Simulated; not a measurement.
# TiS2 (1T sheet): how robust is the cRPA U?, part 2 of 2

What does U in TiS2 (1T sheet) depend on besides the window?

Constrained RPA on PBE, plane waves, PAW.

So far. Step 4 (Changed: 3×3×1 mesh): On the Ti t2g shell, screening brings the on-site interaction from 16.3 eV down to U = 5.57 eV. Step 6 (Changed: smooth pair densities): On the Ti t2g shell, screening brings the on-site interaction from 16.2 eV down to U = 5.45 eV.

## 8. Changed: strain -1.5%

The cell differs from the one that the last finished run ended in (a 3.417 → 3.366 Å, b 3.417 → 3.366 Å).

Contents of input.yaml:

```yaml
crystal:
  lattice:
    - [0.0, 2.3799533358, 2.3799533358]
    - [2.3799533358, -2.3799533358, 0.0]
    - [16.96351674, 16.96351674, -16.96351674]
  atoms:
    - { symbol: Ti, position: [0.0, 0.0, 0.3197713847] }
    - { symbol: S, position: [0.3333333333, 0.6666666667, 0.3680292117] }
    - { symbol: S, position: [0.6666666667, 0.3333333333, 0.2715135577] }
  periodic: [true, true, false]
kpoints:
  mp_grid: { grid: [9, 9, 1] }
hamiltonian:
  xc: pbe
scf:
  occupations: { method: gaussian, width: 0.08 }
  n_extra_bands: 19
  max_iter: 150
  lower_state_search: "off"
output:
  crpa:
    kmesh: [6, 6, 1]
    target_bands: [v6, c3]
    projections:
      - { species: Ti, l: d, shell: 3, orbitals: [dxz, dyz, dxy] }
      - { species: S, l: p, shell: 3 }
  local_orbitals:
    kmesh: [12, 12, 1]
    orbitals:
      - { species: Ti, l: d, shell: 3, orbitals: [dxz, dyz, dxy] }
      - { species: S, l: p, shell: 3 }
    window: { bands: [v6, c3] }
    seedname: lo
```

Started as:

```console
$ dft run input.yaml --threads 8 --pin off --max-ram 14745MiB --backend cpu --events-out ev --progress --plain --runs-dir out
```

Numbers of over 12 decimals in the logs are rounded to 6 here.

The log of the run:

```text
[...]
Crystal: 3 atoms, lattice volume = 288.253 Å³
Basis set: ecut = 420 eV, 5691 PW (Γ)
Bands: 31, of which v1, the nominal top of the filled ones, is band 12 counted from 1 (11 counted from 0)
Symmetry: 12 space group operations
[...]
k-points: 12 of 81
[...]
screened: U = 4.9847 eV, U' = 4.0608 eV, J = 0.3792 eV
      screened, to within: U = 9.8e-3 eV, U' = 9.8e-3 eV, J = 7.9e-4 eV
      bare: V = 11.8067 eV, V' = 10.2839 eV, J = 0.5971 eV
    Site 2, 3P, 3 of 3 p orbitals (Wannier functions 7, 8, 9; wannier90's mr 1, 2, 3):
      screened: U = 4.9847 eV, U' = 4.0608 eV, J = 0.3792 eV
      screened, to within: U = 9.8e-3 eV, U' = 9.8e-3 eV, J = 7.9e-4 eV
      bare: V = 11.8067 eV, V' = 10.2839 eV, J = 0.5971 eV
[...]
[key lines of the parts left out:]
SCF converged after 6 iterations
Free energy (F): -4307.672507 eV
Fermi energy:    -5.706158 eV
```

Wall time 67 s (8 threads of Intel Xeon Platinum 8559C (Emerald Rapids), shared host); peak memory 2.6 GiB.

Numbers from this step:

| Property | Result |
| --- | --- |
| U | 5.483 eV |
| U prime (inter-orbital) | 4.550 eV |
| J | 0.4589 eV |
| bare V | 16.04 eV |
| bare J | 0.5790 eV |
| stated bound on U | 0.01575 eV |
| U over bare V | 0.3418 |
| electrons in the window | 12.00 |
| head of the constrained inverse dielectric matrix | 0.7090 |
| least eigenvalue of the projection's overlap | 0.4389 |
| target functions | 9 |
| bands in the sums | 30 |
| r.m.s. miss of the model bands | 4.71e-4 eV |
| width of the target bands | 7.382 eV |
| weight of the projected orbitals in the window | 0.9549 |

On the Ti t2g shell, screening brings the on-site interaction from 16.0 eV down to U = 5.48 eV.

## 9. Changed: strain +1.5%

The cell differs from the one that the last finished run ended in (a 3.366 → 3.468 Å, b 3.366 → 3.468 Å).

input.yaml: that of step 8 with these lines changed.

```diff
@@ -2,4 +2,4 @@
   lattice:
-    - [0.0, 2.3799533358, 2.3799533358]
-    - [2.3799533358, -2.3799533358, 0.0]
+    - [0.0, 2.4524392242, 2.4524392242]
+    - [2.4524392242, -2.4524392242, 0.0]
     - [16.96351674, 16.96351674, -16.96351674]
```

The log of the run:

```text
[...]
Crystal: 3 atoms, lattice volume = 306.079 Å³
Basis set: ecut = 420 eV, 5997 PW (Γ)
Bands: 31, of which v1, the nominal top of the filled ones, is band 12 counted from 1 (11 counted from 0)
Symmetry: 12 space group operations
[...]
k-points: 12 of 81
[...]
screened: U = 4.8369 eV, U' = 3.9160 eV, J = 0.3704 eV
      screened, to within: U = 9.4e-3 eV, U' = 9.4e-3 eV, J = 7.8e-4 eV
      bare: V = 11.7023 eV, V' = 10.1724 eV, J = 0.5851 eV
    Site 2, 3P, 3 of 3 p orbitals (Wannier functions 7, 8, 9; wannier90's mr 1, 2, 3):
      screened: U = 4.8369 eV, U' = 3.9160 eV, J = 0.3704 eV
      screened, to within: U = 9.4e-3 eV, U' = 9.4e-3 eV, J = 7.8e-4 eV
      bare: V = 11.7023 eV, V' = 10.1724 eV, J = 0.5851 eV
[...]
[key lines of the parts left out:]
SCF converged after 7 iterations
Free energy (F): -4307.671298 eV
Fermi energy:    -5.840724 eV
```

Run time: 76 s. Hardware: 8 threads; peak memory 2.7 GiB; 9.3 min of CPU time.

Numbers from this step:

```yaml
u: 5.395 eV
u_prime_inter_orbital: 4.444 eV
j: 0.4691 eV
bare_v: 16.26 eV
bare_j: 0.5900 eV
stated_bound_on_u: 0.01539 eV
u_over_bare_v: 0.3319
electrons_in_the_window: 12
head_of_the_constrained_inverse_dielectric_matrix: 0.6994
least_eigenvalue_of_the_projection_s_overlap: 0.4438
target_functions: 9
bands_in_the_sums: 30
r_m_s_miss_of_the_model_bands: 3.02e-4 eV
width_of_the_target_bands: 6.711 eV
weight_of_the_projected_orbitals_in_the_window: 0.9565
```

On the Ti t2g shell, screening brings the on-site interaction from 16.3 eV down to U = 5.40 eV.

## 10. Side by side

Times are wall times on 8 threads of Intel Xeon Platinum 8559C (Emerald Rapids), shared host, good to a factor of about two.

```
                  run  bare V (eV)  U (eV)  J (eV)  bound on U (eV)  width (eV)     time
        target window        16.16   5.430   0.464           0.0153        7.03     69 s
           9×9×1 mesh        16.15   5.437   0.464           0.0152        7.03  4.5 min
           3×3×1 mesh        16.29   5.570   0.468           0.0160        7.03     10 s
smooth pair densities        16.16   5.449   0.473           0.0147        7.03     57 s
         strain -1.5%        16.04   5.483   0.459           0.0158        7.38     67 s
         strain +1.5%        16.26   5.395   0.469           0.0154        6.71     76 s
```

## 11. Results

```yaml
target_window: U 5.43 eV, J 0.46 eV
9x9x1_mesh: U 5.44 eV, J 0.46 eV
3x3x1_mesh: U 5.57 eV, J 0.47 eV
smooth_pair_densities: U 5.45 eV, J 0.47 eV
strain_minus_1p5: U 5.48 eV, J 0.46 eV
strain_plus_1p5: U 5.40 eV, J 0.47 eV
```

**Reading.** 9×9×1 mesh moves U by +0.01 eV (within the solver's bounds, for the mean over orbitals) at 3.9 times the time. 3×3×1 mesh moves U by +0.14 eV at 0.15 times the time. Smooth pair densities moves U by +0.02 eV (within the solver's bounds, for the mean over orbitals). Strain -1.5% moves U by +0.05 eV. Strain +1.5% moves U by −0.04 eV. The printed bound covers the solver alone, not the mesh. The parent state is non-magnetic and the interaction static (zero frequency); U depends on the window and the orbitals, so it belongs to this model alone. A window that holds the anion p bands defines a model with explicit ligands; its U belongs to that model and is not the U of DFT+U.

[Paths, hosts, dates, memory and timing lines, banners, echoed tables and standing remarks are left out of the program output.]

[Logs are printed without paths, hosts, clocks, repeated set-up lines and the standing remarks that a program may print on its own settings, such as how far it seeks lower states.]

[Runs of the session that timed out or met a known fault of the program may be left out.]

[Hosts, paths, dates, database ids (printed as entryN), source tags and the programs' standing remarks are cut or masked in the printed files.]
